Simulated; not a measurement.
## Bands by layer and vacuum level of TiN(100) with 1 of 4 top-layer N replaced by C

Wanted: the bands by layer, the work function or ionisation potential, and valence spectra of TiN(100) with 1 of 4 top-layer N replaced by C.

Main program and level: unnamed code; DFT, PBE, plane-wave PAW, default files, scalar-relativistic.

### 1. The starting structure

The cell holds 32 atoms: 1 C, 16 Ti and 15 N. Its edges and angles: a = 5.999 Å, b = 5.999 Å, c = 20.363 Å, α = 90.0°, β = 90.0°, γ = 90.0°. It derives from TiN. How the cell was made: substituted face; site: N; replaced by C; 1 of 4 top-layer sites; top-layer sites changed, of 4: 1. Regions: L1, 8 atoms (1 C, 4 Ti and 3 N); L2, 8 atoms (4 Ti and 4 N); L3, 8 atoms (4 N and 4 Ti); rest, 8 atoms (4 Ti and 4 N). Vacuum lies along c.

Coordinates:

```xyz
32
Lattice="5.9991 0.0000 0.0000 0.0000 5.9991 0.0000 0.0000 0.0000 20.3630" Properties=species:S:1:pos:R:3
C     0.0000    0.0000   13.3630
Ti    1.4998    1.4998   13.3630
N     0.0000    2.9995   13.3630
Ti    1.4998    4.4993   13.3630
N     2.9995    0.0000   13.3630
Ti    4.4993    1.4998   13.3630
N     2.9995    2.9995   13.3630
Ti    4.4993    4.4993   13.3630
Ti    0.0000    0.0000   11.2420
N     1.4998    1.4998   11.2420
Ti    0.0000    2.9995   11.2420
N     1.4998    4.4993   11.2420
Ti    2.9995    0.0000   11.2420
N     4.4993    1.4998   11.2420
Ti    2.9995    2.9995   11.2420
N     4.4993    4.4993   11.2420
N     0.0000    0.0000    9.1210
Ti    1.4998    1.4998    9.1210
N     0.0000    2.9995    9.1210
Ti    1.4998    4.4993    9.1210
N     2.9995    0.0000    9.1210
Ti    4.4993    1.4998    9.1210
N     2.9995    2.9995    9.1210
Ti    4.4993    4.4993    9.1210
Ti    0.0000    0.0000    7.0000
N     1.4998    1.4998    7.0000
Ti    0.0000    2.9995    7.0000
N     1.4998    4.4993    7.0000
Ti    2.9995    0.0000    7.0000
N     4.4993    1.4998    7.0000
Ti    2.9995    2.9995    7.0000
N     4.4993    4.4993    7.0000
```

### 2. Relaxation

Levels and vacuum steps follow bond lengths, so the atoms are relaxed first. 16 atoms are held to stand for the bulk. A dipole correction cancels the field between unlike faces.

File input.yaml:

```yaml
crystal:
  lattice:
    - [5.9990939316, 0.0, 0.0]
    - [0.0, 5.9990939316, 0.0]
    - [0.0, 0.0, 20.363]
  atoms:
    - { symbol: C, position: [0.0, 0.0, 0.656239257] }
    - { symbol: Ti, position: [0.25, 0.25, 0.656239257], spin: -0.6 }
    - { symbol: "N", position: [0.0, 0.5, 0.656239257] }
    - { symbol: Ti, position: [0.25, 0.75, 0.656239257], spin: -0.6 }
    - { symbol: "N", position: [0.5, 0.0, 0.656239257] }
    - { symbol: Ti, position: [0.75, 0.25, 0.656239257], spin: -0.6 }
    - { symbol: "N", position: [0.5, 0.5, 0.656239257] }
    - { symbol: Ti, position: [0.75, 0.75, 0.656239257], spin: -0.6 }
    - { symbol: Ti, position: [0.0, 0.0, 0.552079752], spin: 0.6 }
    - { symbol: "N", position: [0.25, 0.25, 0.552079752] }
    - { symbol: Ti, position: [0.0, 0.5, 0.552079752], spin: 0.6 }
    - { symbol: "N", position: [0.25, 0.75, 0.552079752] }
    - { symbol: Ti, position: [0.5, 0.0, 0.552079752], spin: 0.6 }
    - { symbol: "N", position: [0.75, 0.25, 0.552079752] }
    - { symbol: Ti, position: [0.5, 0.5, 0.552079752], spin: 0.6 }
    - { symbol: "N", position: [0.75, 0.75, 0.552079752] }
    - { symbol: "N", position: [0.0, 0.0, 0.447920248] }
    - { symbol: Ti, position: [0.25, 0.25, 0.447920248], spin: -0.6 }
    - { symbol: "N", position: [0.0, 0.5, 0.447920248] }
    - { symbol: Ti, position: [0.25, 0.75, 0.447920248], spin: -0.6 }
    - { symbol: "N", position: [0.5, 0.0, 0.447920248] }
    - { symbol: Ti, position: [0.75, 0.25, 0.447920248], spin: -0.6 }
    - { symbol: "N", position: [0.5, 0.5, 0.447920248] }
    - { symbol: Ti, position: [0.75, 0.75, 0.447920248], spin: -0.6 }
    - { symbol: Ti, position: [0.0, 0.0, 0.343760743], spin: 0.6 }
    - { symbol: "N", position: [0.25, 0.25, 0.343760743] }
    - { symbol: Ti, position: [0.0, 0.5, 0.343760743], spin: 0.6 }
    - { symbol: "N", position: [0.25, 0.75, 0.343760743] }
    - { symbol: Ti, position: [0.5, 0.0, 0.343760743], spin: 0.6 }
    - { symbol: "N", position: [0.75, 0.25, 0.343760743] }
    - { symbol: Ti, position: [0.5, 0.5, 0.343760743], spin: 0.6 }
    - { symbol: "N", position: [0.75, 0.75, 0.343760743] }
magnetization:
  spin_polarized: true
kpoints:
  mp_grid: { grid: [6, 6, 1] }
scf:
  occupations: { method: fermi_dirac, width: 0.05 }
  n_extra_bands: 23
hamiltonian:
  xc: pbe
  pseudopotentials: { kind: paw }
output:
  forces: true
  write_potential: true
  volumetric_format: []
efield:
  axis: 3
  dipole_correction: true
relax:
  f_tol: 0.03
  max_steps: 45
  constraints:
    - { sites: [24, 25, 26, 27, 28, 29, 30, 31, 16, 17, 18, 19, 20, 21, 22, 23] }
```

Command:

```bash
> dft run input.yaml --threads 4 --pin off --max-ram 8192MiB --backend cpu --events-out ev --progress --plain --runs-dir out
```

Numbers of over 12 decimals in the logs are rounded to 6 here.

What it wrote:

```text
scf.n_extra_bands = 23 over 136 filled bands (N_el = 271.0): the run solves 159 bands
Engine: dft, x86_64-unknown-linux-gnu
Pseudopotentials: kind: paw
Pseudopotential: C, paw, valence charge 4, recommended cutoff 420 eV (normal), C.paw
Pseudopotential: Ti, paw, valence charge 12, recommended cutoff 420 eV (normal), Ti.paw
Pseudopotential: N, paw, valence charge 5, recommended cutoff 420 eV (normal), N.paw
Functional definition: PBE
  parameter kappa = 0.804
  parameter beta = 0.066725
  exchange = pbe_x(kappa = kappa, mu = beta*pi^2/3)
  correlation = pbe_c(beta = beta)
Crystal: 32 atoms, lattice volume = 732.847 Å³
Basis set: ecut = 420 eV, 14329 PW (Γ), exchange–correlation on 90×90×288 points (8 copies of the dense FFT grid, shifted against one another)
Bands: 159, of which v1, the nominal top of the filled ones, is band 136 counted from 1 (135 counted from 0)
Symmetry: 8 space group operations
k-points: 10 of 36
Non-local potential: C, projectors of the file, l = 0: 2, l = 1: 2, l = 2: 1
Non-local potential: Ti, projectors of the file, l = 0: 3, l = 1: 2, l = 2: 3, l = 3: 1
Non-local potential: N, projectors of the file, l = 0: 2, l = 1: 2, l = 2: 1
PAW form: soft (Blöchl's): semilocal exchange-correlation on the pseudo side does not see the compensation charge
PAW one-centre angular grid: C, 110 points (default); XC on 64 Gauss nodes
PAW one-centre angular grid: Ti, 590 points (default); XC on 64 Gauss nodes
PAW one-centre angular grid: N, 110 points (default); XC on 64 Gauss nodes
Initial density: superposition of atomic densities (neutral atoms: chi_scale 0, normalization atom)
Starting moments: Σ|m| = 9.6 μB on 16 of 32 sites
Initial wavefunctions: pseudopotential atomic-orbital guess
Functional: x = pbe(κ = 0.804, μ = 0.219515), c = pbe(β = 0.066725)
SCF iter   1: F=—  HF=-46102.424224 eV  |F-HF|=—  |Δ(HF+E_count)|=         —  Δρ=6.88e-2 (↑6.88e-2 ↓6.86e-2)  dr2=2.00e2  dr2_m=1.34e0  M=0.033 μB ∫|m|=3.314 μB  β_m=0.30  ethr=3.10e-3  p=-0.000 e·Å  D=-1.14e-8 V/Å  ΔV_dip=0.00 eV  dr2_dipole=7.19e-1  V_vac-E_F(+/−)=8.04/8.04 eV  ⟨swp⟩=7.3  Hψ=14370  notcnv=0  defer=10
Mixer restart at iter 1: flushing history
efield: sawtooth ramp at fractional position 0.9500 (placed from the atoms, in the widest stretch of the axis that holds none; the zero of the levels goes with the place), width 0.1000; the density the first Hamiltonian is built on has a dipole p = -0.000 e·Å; the dipole correction subtracts the counter field D = -1.14e-8 V/Å, which shifts the + side's vacuum level by +0.00 eV against the − side's; the planar-averaged density in the ramp window peaks in size at 1.5e-5 e/Å³
preconditioner: auto → LDOS  [metal: Δε(μ)=0.021 eV  Ē_g=9.921 eV  σ=0.050 eV  W_gap=0.10  n_scr=138 (ndim 8)  ℏωp=16.4 eV  f_vac=0.488  D(μ)=16.28/eV (n_scr^D=92)]
spin=Collinear: LDOS preconditioning applied to the charge; magnetization (m = ρ↑ − ρ↓) channel mixes plain (no charge-response kernel on spin).
SCF iter   2: F=—  HF=-46066.081140 eV  |F-HF|=—  |Δ(HF+E_count)|=    3.63e1  Δρ=3.65e-2 (↑3.65e-2 ↓3.65e-2)  dr2=5.82e1  dr2_m=6.96e-1  M=0.097 μB ∫|m|=3.110 μB  β_m=0.46  ethr=3.10e-3  p=-0.022 e·Å  D=-5.36e-3 V/Å  ΔV_dip=0.11 eV  dr2_dipole=3.77e-1  V_vac-E_F(+/−)=5.45/5.34 eV  ⟨swp⟩=6.8  Hψ=8516  notcnv=0  defer=84
density mixer auto → msr1: a metal under ldos (density of states about μ 1.28 of a free-electron gas's, 138 screened modes)
SCF iter   3: F=—  HF=-46051.328472 eV  |F-HF|=—  |Δ(HF+E_count)|=    1.48e1  Δρ=1.04e-2 (↑1.04e-2 ↓1.02e-2)  dr2=1.83e0  dr2_m=1.39e-1  M=0.132 μB ∫|m|=2.294 μB  β_m=0.58  ethr=3.10e-3  p=-0.054 e·Å  D=-1.32e-2 V/Å  ΔV_dip=0.27 eV  dr2_dipole=3.36e-4  V_vac-E_F(+/−)=2.35/2.09 eV  ⟨swp⟩=8.9  Hψ=10349  notcnv=0  defer=48
SCF iter   4: F=—  HF=-46051.869170 eV  |F-HF|=—  |Δ(HF+E_count)|=   5.41e-1  Δρ=5.07e-3 (↑4.89e-3 ↓5.07e-3)  dr2=6.35e-1  dr2_m=5.75e-2  M=0.152 μB ∫|m|=1.621 μB  β_m=0.67  ethr=6.75e-4  p=-0.044 e·Å  D=-1.09e-2 V/Å  ΔV_dip=0.22 eV  dr2_dipole=5.58e-5  V_vac-E_F(+/−)=2.76/2.54 eV  ⟨swp⟩=8.3  Hψ=7347  notcnv=0  defer=27
SCF iter   5: F=—  HF=-46051.848008 eV  |F-HF|=—  |Δ(HF+E_count)|=   2.12e-2  Δρ=1.73e-3 (↑1.73e-3 ↓1.67e-3)  dr2=5.25e-2  dr2_m=1.48e-2  M=0.151 μB ∫|m|=0.983 μB  β_m=0.70  ethr=2.34e-4  p=-0.044 e·Å  D=-1.08e-2 V/Å  ΔV_dip=0.22 eV  dr2_dipole=4.03e-3  V_vac-E_F(+/−)=2.54/2.32 eV  ⟨swp⟩=6.2  Hψ=5989  notcnv=0  defer=27
SCF iter   6: F=—  HF=-46051.885932 eV  |F-HF|=—  |Δ(HF+E_count)|=         —  Δρ=1.47e-3 (↑1.46e-3 ↓1.47e-3)  dr2=2.97e-2  dr2_m=1.12e-2  M=0.088 μB ∫|m|=0.412 μB  β_m=0.70  ethr=1.94e-5  p=-0.037 e·Å  D=-9.17e-3 V/Å  ΔV_dip=0.19 eV  dr2_dipole=1.78e-3  V_vac-E_F(+/−)=2.58/2.39 eV  ⟨swp⟩=4.3  Hψ=6044  notcnv=0  defer=9
SCF iter   7: F=—  HF=-46051.884413 eV  |F-HF|=—  |Δ(HF+E_count)|=   1.52e-3  Δρ=7.53e-4 (↑6.82e-4 ↓7.53e-4)  dr2=1.34e-2  dr2_m=1.96e-3  M=0.058 μB ∫|m|=0.214 μB  β_m=0.85  ethr=1.10e-5  p=-0.032 e·Å  D=-7.80e-3 V/Å  ΔV_dip=0.16 eV  dr2_dipole=5.64e-4  V_vac-E_F(+/−)=2.62/2.46 eV  ⟨swp⟩=2.4  Hψ=3978  notcnv=0  defer=9
SCF iter   8: F=—  HF=-46051.883934 eV  |F-HF|=—  |Δ(HF+E_count)|=   4.79e-4  Δρ=1.82e-4 (↑1.82e-4 ↓1.79e-4)  dr2=5.51e-4  dr2_m=1.82e-4  M=0.024 μB ∫|m|=0.066 μB  β_m=0.92  ethr=4.95e-6  p=-0.025 e·Å  D=-6.20e-3 V/Å  ΔV_dip=0.13 eV  dr2_dipole=8.15e-5  V_vac-E_F(+/−)=2.67/2.54 eV  ⟨swp⟩=3.3  Hψ=4802  notcnv=0  defer=9
SCF iter   9: F=—  HF=-46051.884046 eV  |F-HF|=—  |Δ(HF+E_count)|=   1.11e-4  Δρ=6.83e-5 (↑6.60e-5 ↓6.83e-5)  dr2=1.23e-4  dr2_m=9.24e-6  M=0.008 μB ∫|m|=0.014 μB  β_m=0.84  ethr=2.03e-7  p=-0.022 e·Å  D=-5.40e-3 V/Å  ΔV_dip=0.11 eV  dr2_dipole=1.28e-9  V_vac-E_F(+/−)=2.68/2.57 eV  ⟨swp⟩=3.8  Hψ=6667  notcnv=0  defer=7
SCF iter  10: F=—  HF=-46051.884033 eV  |F-HF|=—  |Δ(HF+E_count)|=   1.30e-5  Δρ=2.68e-5 (↑2.68e-5 ↓1.52e-5)  dr2=1.32e-5  dr2_m=1.46e-6  M=0.003 μB ∫|m|=0.006 μB  β_m=0.87  ethr=4.54e-8  p=-0.021 e·Å  D=-5.17e-3 V/Å  ΔV_dip=0.11 eV  dr2_dipole=2.82e-6  V_vac-E_F(+/−)=2.68/2.57 eV  ⟨swp⟩=3.0  Hψ=5261  notcnv=0  defer=6
SCF iter  11: F=—  HF=-46051.884032 eV  |F-HF|=—  |Δ(HF+E_count)|=   7.38e-7  Δρ=1.12e-5 (↑1.12e-5 ↓8.95e-6)  dr2=2.52e-6  dr2_m=3.19e-7  M=0.002 μB ∫|m|=0.003 μB  β_m=0.88  ethr=4.87e-9  p=-0.021 e·Å  D=-5.08e-3 V/Å  ΔV_dip=0.10 eV  dr2_dipole=5.09e-11  V_vac-E_F(+/−)=2.68/2.58 eV  ⟨swp⟩=3.3  Hψ=6323  notcnv=0  defer=6
[...]
SCF 6 converged in 3 iterations: F = -46052.405896 eV  dr2 = 1.34e-8
relax step   6: F+E_penalty+E_count = -46052.40589593 eV  Δ(F+E_penalty+E_count) = -1.413e-7 eV  max|allowed force component| = 2.218e-2 eV/Å  Δτ_max = 0.0000 Å  (3 SCF iters, accepted)
NSCF: frozen V_eff on 10 k-points
the band table was solved once a step of the walk had ended and its energy, with any forces and stress, was formed, with the checks that follow a solve (14894 applications of the Hamiltonian). They found nothing against the state; the energy, forces and stress were not computed again (output.eigenvalues in the input reference)
WARN: The output density's exchange-correlation potential varies sharply where the density is thin. Do not read a vacuum level from v_tot or v_xc, or from such a field of the output density. On a cell that repeats whose density bears no net charge and no dipole along the vacuum's axis use v_es (v_loc + v_h of the components); under efield.dipole_correction with no amplitude use v_es + v_field, which holds any externa [...]
SCF converged after 3 iterations
Magnetization: 0.0000 μB (135.5000 up, 135.5000 down)
Absolute magnetization: 0.0000 μB (∫|ρ↑−ρ↓|, with the PAW one-centre terms)
Spin contamination: 0.0000 ħ² per cell (⟨S²⟩ above its minimum at these occupations)
Per-site moments (μB) at R_I (Å): [(-1.4237441864824706e-7, 0.875962), (3.162397174633375e-7, 0.827938), (-2.1669368619495622e-7, 0.876453), (3.162397175096004e-7, 0.827938), (-2.1669368610365539e-7, 0.876453), (3.162397174854686e-7, 0.827938), (-3.954852927590543e-7, 0.880199), (3.162397174853003e-7, 0.827938), (-1.0886321654974569e-6, 0.875255), (4.468460421623456e-8, 0.827938), (-9.286965921149087e-8, 0.872780), ( [...]
Free energy (F): -46052.405896 eV
Harris-Foulkes:  -46052.405896 eV  (|F-HF|=6.40e-9)
Internal energy: -46052.235849 eV  (E = F + TS)
E sigma→0 (E₀):  -46052.320873 eV
Entropy (-TS):   -0.170046 eV (-5.314 meV/atom)
Fermi energy:    5.523348 eV
Dipole field:    D = -0.032155 V/Å  (p = -0.130225 e·Å, saw-weighted, corrected)
Work function:   Φ+ = 3.0755 eV   Φ− = 2.4203 eV
Levels:          The Fermi level and band energies are counted from a zero that moves with the ramp; work functions are not
Vacuum region:   at the solve's end the planar-averaged density reaches 2.33e-5 e/Å³ inside the ramp window [0.9009, 0.0991] (bound 1e-5 e/Å³)
--- Per-component energies (eV) ---
  E_band       = -4563.030604
  E_kinetic    = 6425.867188
  E_local      = -234624.677243  (includes V_loc(G=0)·N_el)
  E_nonlocal   = 805.851008
  E_hartree    = 114510.343783
  E_xc         = -2530.502267
  E_vxc        = -3186.410438  (∫ρ·V_xc dr)
  E_paw        = -18754.644006  (= ΣΔE_a)
  E_vpaw       = -3004.197294  (= ΣTr[D̂ρ^β])
  E_aug_tail   = 0.003032  (compensation charges beyond the density's cutoff)
  E_efield     = 0.002094  (sawtooth field / dipole correction)
  E_vefield    = -0.200259  (∫n·V_field dr)
  E_ewald      = 88115.520563
  E_smearing   = -0.170046  (= −TS)
  E_closure    = 0.000000  (closes the sum)
  Σ components = -46052.405896   (vs F -46052.405896, Δ=0.00e0)
--- Forces (eV/Å), atoms counted from 1 ---
  atom   1  C      0.00000000    -0.00000000     0.00213715
  atom   2  Ti     0.01519148     0.01519148     0.00147352
  atom   3  N      0.00000000     0.00000000     0.00283483
  atom   4  Ti     0.01519148    -0.01519148     0.00147352
  atom   5  N      0.00000000     0.00000000     0.00283483
  atom   6  Ti    -0.01519148     0.01519148     0.00147352
  atom   7  N      0.00000000     0.00000000     0.00753564
  atom   8  Ti    -0.01519148    -0.01519148     0.00147352
  atom   9  Ti    -0.00000000    -0.00000000    -0.01642991
  atom  10  N      0.00526482     0.00526482    -0.01012926
  atom  11  Ti    -0.00000000    -0.00000000    -0.02217660
  atom  12  N      0.00526482    -0.00526482    -0.01012926
  atom  13  Ti    -0.00000000     0.00000000    -0.02217660
  atom  14  N     -0.00526482     0.00526482    -0.01012926
  atom  15  Ti     0.00000000     0.00000000     0.00656307
  atom  16  N     -0.00526482    -0.00526482    -0.01012926
  atom  17  N     -0.00000000     0.00000000    -0.87408495
  atom  18  Ti     0.01791942     0.01791942     0.18137076
  atom  19  N     -0.00000000    -0.00000000    -0.89768508
  atom  20  Ti     0.01791942    -0.01791942     0.18137076
  atom  21  N     -0.00000000    -0.00000000    -0.89768508
  atom  22  Ti    -0.01791942     0.01791942     0.18137076
  atom  23  N     -0.00000000     0.00000000    -0.82834513
  atom  24  Ti    -0.01791942    -0.01791942     0.18137076
  atom  25  Ti     0.00000000     0.00000000     1.91064966
  atom  26  N     -0.01222390    -0.01222390    -1.23572923
  atom  27  Ti     0.00000000     0.00000000     1.95907144
  atom  28  N     -0.01222390     0.01222390    -1.23572923
  atom  29  Ti     0.00000000     0.00000000     1.95907144
  atom  30  N      0.01222390    -0.01222390    -1.23572923
  atom  31  Ti     0.00000000    -0.00000000     1.96003316
  atom  32  N      0.01222390     0.01222390    -1.23572923
  max |Σ_I F_I| component: 9.10e-5 eV/Å
--- Band table (eV; the first three rows and the last of 20) ---
  k-point 0 ↑: bands = [... 132 lower, 4.2124, 4.8340, 5.2141, 5.2141, 5.4943, 5.5123, 5.5123, 6.2613, ... 19 higher]
  k-point 1 ↑: bands = [... 132 lower, 4.6763, 5.1915, 5.2973, 5.2991, 5.4945, 5.4956, 5.5957, 6.0270, ... 19 higher]
  k-point 2 ↑: bands = [... 132 lower, 5.2681, 5.4137, 5.4433, 5.5612, 5.5632, 5.5634, 5.5797, 5.6492, ... 19 higher]
  k-point 9 ↓: bands = [... 132 lower, 5.7208, 5.7208, 5.7234, 5.7246, 6.1479, 6.1479, 6.1638, 6.1810, ... 19 higher]
--- Relaxed structure (6 steps of the walk, 6 accepted, 0 SCFs on fresh bases) ---
  F+E_penalty+E_count = -46052.40589593 eV   max|allowed force component| = 2.218e-2 eV/Å
  atoms:
    - { symbol: C, position: [3.499690199796842e-18, 0, 0.661546] }
    - { symbol: Ti, position: [0.249163, 0.249163, 0.651618] }
    - { symbol: N, position: [1.023677173018759e-18, 0.500000, 0.657791] }
    - { symbol: Ti, position: [0.249163, 0.750837, 0.651618] }
    - { symbol: N, position: [0.500000, 0, 0.657791] }
    - { symbol: Ti, position: [0.750837, 0.249163, 0.651618] }
    - { symbol: N, position: [0.500000, 0.500000, 0.659281] }
    - { symbol: Ti, position: [0.750837, 0.750837, 0.651618] }
    - { symbol: Ti, position: [2.4354679222467945e-19, 0, 0.552449] }
    - { symbol: N, position: [0.250094, 0.250094, 0.553052] }
    - { symbol: Ti, position: [-1.6742580883144358e-19, 0.500000, 0.551826] }
    - { symbol: N, position: [0.250094, 0.749906, 0.553052] }
    - { symbol: Ti, position: [0.500000, 0, 0.551826] }
    - { symbol: N, position: [0.749906, 0.250094, 0.553052] }
    - { symbol: Ti, position: [0.500000, 0.500000, 0.551753] }
    - { symbol: N, position: [0.749906, 0.749906, 0.553052] }
    - { symbol: N, position: [0.0, 0.0, 0.447920248] }
    - { symbol: Ti, position: [0.250000, 0.250000, 0.447920248] }
    - { symbol: N, position: [0.0, 0.500000, 0.447920248] }
    - { symbol: Ti, position: [0.250000, 0.750000, 0.447920248] }
    - { symbol: N, position: [0.500000, 0.0, 0.447920248] }
    - { symbol: Ti, position: [0.750000, 0.250000, 0.447920248] }
    - { symbol: N, position: [0.500000, 0.500000, 0.447920248] }
    - { symbol: Ti, position: [0.750000, 0.750000, 0.447920248] }
    - { symbol: Ti, position: [0.0, 0.0, 0.343760743] }
    - { symbol: N, position: [0.250000, 0.250000, 0.343760743] }
    - { symbol: Ti, position: [0.0, 0.500000, 0.343760743] }
    - { symbol: N, position: [0.250000, 0.750000, 0.343760743] }
    - { symbol: Ti, position: [0.500000, 0.0, 0.343760743] }
    - { symbol: N, position: [0.750000, 0.250000, 0.343760743] }
    - { symbol: Ti, position: [0.500000, 0.500000, 0.343760743] }
    - { symbol: N, position: [0.750000, 0.750000, 0.343760743] }
```

Run time: 6.5 min. Hardware: 4 threads of Intel Xeon at 2.80GHz (Skylake/Cascade Lake), shared host; peak memory 3.2 GiB; 23 min of CPU time.

Relaxation path:

```csv
step,energy less that of the first step (eV),largest force component (eV/Å)
1,0.0000,1.6715
2,-0.4667,0.4765
3,-0.5122,0.2495
4,-0.5189,0.1835
5,-0.5219,0.0222
6,-0.5219,0.0222
```

Forces are held to the 8 operations that the run works with; a distortion that breaks them can't arise in this run.

The atoms that moved most (Å):

```csv
atom,dx,dy,dz,length
C1,0.000,0.000,0.108,0.108
Ti2,-0.005,-0.005,-0.094,0.094
Ti4,-0.005,0.005,-0.094,0.094
Ti6,0.005,-0.005,-0.094,0.094
Ti8,0.005,0.005,-0.094,0.094
N7,0.000,0.000,0.062,0.062
N3,0.000,0.000,0.032,0.032
N5,0.000,0.000,0.032,0.032
```

The relaxed structure:

```cif
data_structure
_symmetry_space_group_name_H-M 'P 1'
_symmetry_Int_Tables_number 1
_cell_length_a 5.9991
_cell_length_b 5.9991
_cell_length_c 20.3630
_cell_angle_alpha 90.000
_cell_angle_beta 90.000
_cell_angle_gamma 90.000
_cell_volume 732.85
loop_
_atom_site_label
_atom_site_type_symbol
_atom_site_fract_x
_atom_site_fract_y
_atom_site_fract_z
_atom_site_occupancy
C1 C 0.00000 0.00000 0.66155 1
Ti2 Ti 0.24916 0.24916 0.65162 1
N3 N 0.00000 0.50000 0.65779 1
Ti4 Ti 0.24916 0.75084 0.65162 1
N5 N 0.50000 0.00000 0.65779 1
Ti6 Ti 0.75084 0.24916 0.65162 1
N7 N 0.50000 0.50000 0.65928 1
Ti8 Ti 0.75084 0.75084 0.65162 1
Ti9 Ti 0.00000 0.00000 0.55245 1
N10 N 0.25009 0.25009 0.55305 1
Ti11 Ti 0.00000 0.50000 0.55183 1
N12 N 0.25009 0.74991 0.55305 1
Ti13 Ti 0.50000 0.00000 0.55183 1
N14 N 0.74991 0.25009 0.55305 1
Ti15 Ti 0.50000 0.50000 0.55175 1
N16 N 0.74991 0.74991 0.55305 1
N17 N 0.00000 0.00000 0.44792 1
Ti18 Ti 0.25000 0.25000 0.44792 1
N19 N 0.00000 0.50000 0.44792 1
Ti20 Ti 0.25000 0.75000 0.44792 1
N21 N 0.50000 0.00000 0.44792 1
Ti22 Ti 0.75000 0.25000 0.44792 1
N23 N 0.50000 0.50000 0.44792 1
Ti24 Ti 0.75000 0.75000 0.44792 1
Ti25 Ti 0.00000 0.00000 0.34376 1
N26 N 0.25000 0.25000 0.34376 1
Ti27 Ti 0.00000 0.50000 0.34376 1
N28 N 0.25000 0.75000 0.34376 1
Ti29 Ti 0.50000 0.00000 0.34376 1
N30 N 0.75000 0.25000 0.34376 1
Ti31 Ti 0.50000 0.50000 0.34376 1
N32 N 0.75000 0.75000 0.34376 1
```

Numbers from this step:

```yaml
free_energy: -46052.4059 eV
energy_at_zero_smearing: -46052.3209 eV
smearing_term_ts: 0.1700 eV
fermi_energy: 5.523 eV
symmetry_operations: 8
work_function_upper_face: 3.075 eV
work_function_lower_face: 2.419 eV
```

The relaxation ends 16 meV an atom lower, with a largest force component of 0.022 eV/Å on the free atoms. No moment survives the cycle: this start ends non-magnetic.

(Part 1 of 3 ends here.)

[Logs are printed without paths, hosts, clocks, repeated set-up lines and the standing remarks that a program may print on its own settings, such as how far it seeks lower states.]

[Hosts, paths, dates, database ids (printed as entryN), source tags and the programs' standing remarks are cut or masked in the printed files.]

[Maps of the electrostatic potential energy from the program leave out the sawtooth potential of an applied field or a dipole correction, so their vacuum need not be flat; work functions include it.]
